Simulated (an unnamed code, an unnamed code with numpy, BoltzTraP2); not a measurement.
## LuAlN2 (invented, CuAu-ordered zincblende type): |S| of electrons against n = N_ionised, fitted and tested on a withheld row

System: LuAlN2 (invented, CuAu-ordered zincblende type), 1 Al, 1 Lu and 2 N in the cell, space group P-4m2. Cell as run: a = 3.379, b = 3.379, c = 4.771 Å, angles 90.0, 90.0, 90.0°, 4 atoms. From the study “LuAlN2 (invented, CuAu-ordered zincblende type): polar coupling, polarons and model mobilities”.

Method: DFT PBE, scalar-relativistic, plane waves, PAW (unnamed code). Settings shared by all rows: cutoff 420 eV. The relaxation-time mobilities include in-scattering, computed again from the inputs after a first pass without it. The continuum model cannot tell whether a carrier traps itself on a few atoms, as holes do in many halides and oxides. Two models stand side by side: the polaron model dresses the carrier and counts polar modes alone, while the relaxation-time model keeps the bare mass and adds acoustic and impurity scattering, so their mobilities need not agree. Hellwarth's formula also reads low where kT is well under the phonon energy, by about 3kT/2ħω. These are closed-form models on parabolic, isotropic bands, good for trends.

Parabolic valleys; elastic rates added, polar scattering with in-scattering (Rode's ladder).

Computed values, one withheld:

```
n = N_ionised (cm⁻³)  |S| of electrons (μV/K)
            1.000e15                      931
            1.000e16                        ?
            1.000e17                      544
            1.000e18                      358
            1.000e19                      171
            1.000e20                       57
```

Q: Fit the rows given and predict the |S| of electrons at n = N_ionised = 1.000e16 cm⁻³.

**Law.** For a non-degenerate semiconductor the Seebeck coefficient moves by (k/e) ln 10 = 198 μV/K for each decade of carriers, a straight line in log10 n. Only rows with |S| over 200 μV/K (a picked bound, near the onset of degeneracy) and past any maximum of |S| are used. In symbols, S = c0 + c1 log10 n, with |S| of electrons in μV/K.

**Fit.** Least squares on 3 rows: the means are 16.6667 for log10 n and 611 for the value; the sums about the means are Sxx = 4.66667 and Sxy = -893. So c1 = Sxy/Sxx = -191.36 and c0 = 611 − c1 × 16.6667 = 3800.29.

```
n = N_ionised (cm⁻³)  log10 n  computed    fit  computed − fit
            1.000e15       15       931  929.9             1.1
            1.000e17       17       544  547.2            -3.2
            1.000e18       18       358  355.8             2.2
```

The slope is -191 μV/K a decade, 96 % of the non-degenerate 198.

**Prediction.** At n = N_ionised = 1.000e16 cm⁻³, log10 n = 16, so the law predicts 738.5 μV/K. The computed value is 735 μV/K, 3.5 below the prediction (0.5 % of it). The row lies between fitted rows, so this is an interpolation.

Wall times in the study that this comes from, which may hold more runs than are used here (PBE, LuAlN2, 4 atoms), all on 2 threads of Intel Xeon Platinum 8488C (Sapphire Rapids), shared host:

| program | run | k-mesh | cutoff | dense mesh | runs | wall time |
| --- | --- | --- | --- | --- | --- | --- |
| unnamed code | SCF | 6×6×4 | 420 eV | – | 1 | 3.8 s |
| unnamed code | cell relaxation | 6×6×4 | 420 eV | – | 1 | 23 s |
| unnamed code | cell relaxation | 8×8×6 | 420 eV | – | 2 | 16 to 30 s each |
| unnamed code | SCF | 8×8×6 | 420 eV | – | 1 | 3.5 s |
| unnamed code | SCF, dense-mesh levels and bands, from a saved state | 8×8×6 | 420 eV | 18×18×12 | 1 | 20 s |
| unnamed code | SCF and states at listed k-points, from a saved state | 8×8×6 | 420 eV | – | 1 | 11 s |
| BoltzTraP2 | BoltzTraP2 interpolation and integration | – | – | 18×18×12 | 1 | 6.5 s |
| unnamed code | relaxation of atoms and states at listed k-points | 6×6×6 | 420 eV | – | 6 | 9 to 20 s each |
| unnamed code | relaxation of atoms | 6×6×6 | 420 eV | – | 1 | 18 s |
| unnamed code | DFPT phonons | 8×8×6 | 420 eV | – | 1 | 2.2 min |

[Launcher and loader lines and one remark on files are left out of these logs.]

[Logs are printed without paths, hosts, clocks, repeated set-up lines and the standing remarks that a program may print on its own settings, such as how far it seeks lower states.]

[Hosts, paths, dates, database ids (printed as entryN), source tags and the programs' standing remarks are cut or masked in the printed files.]
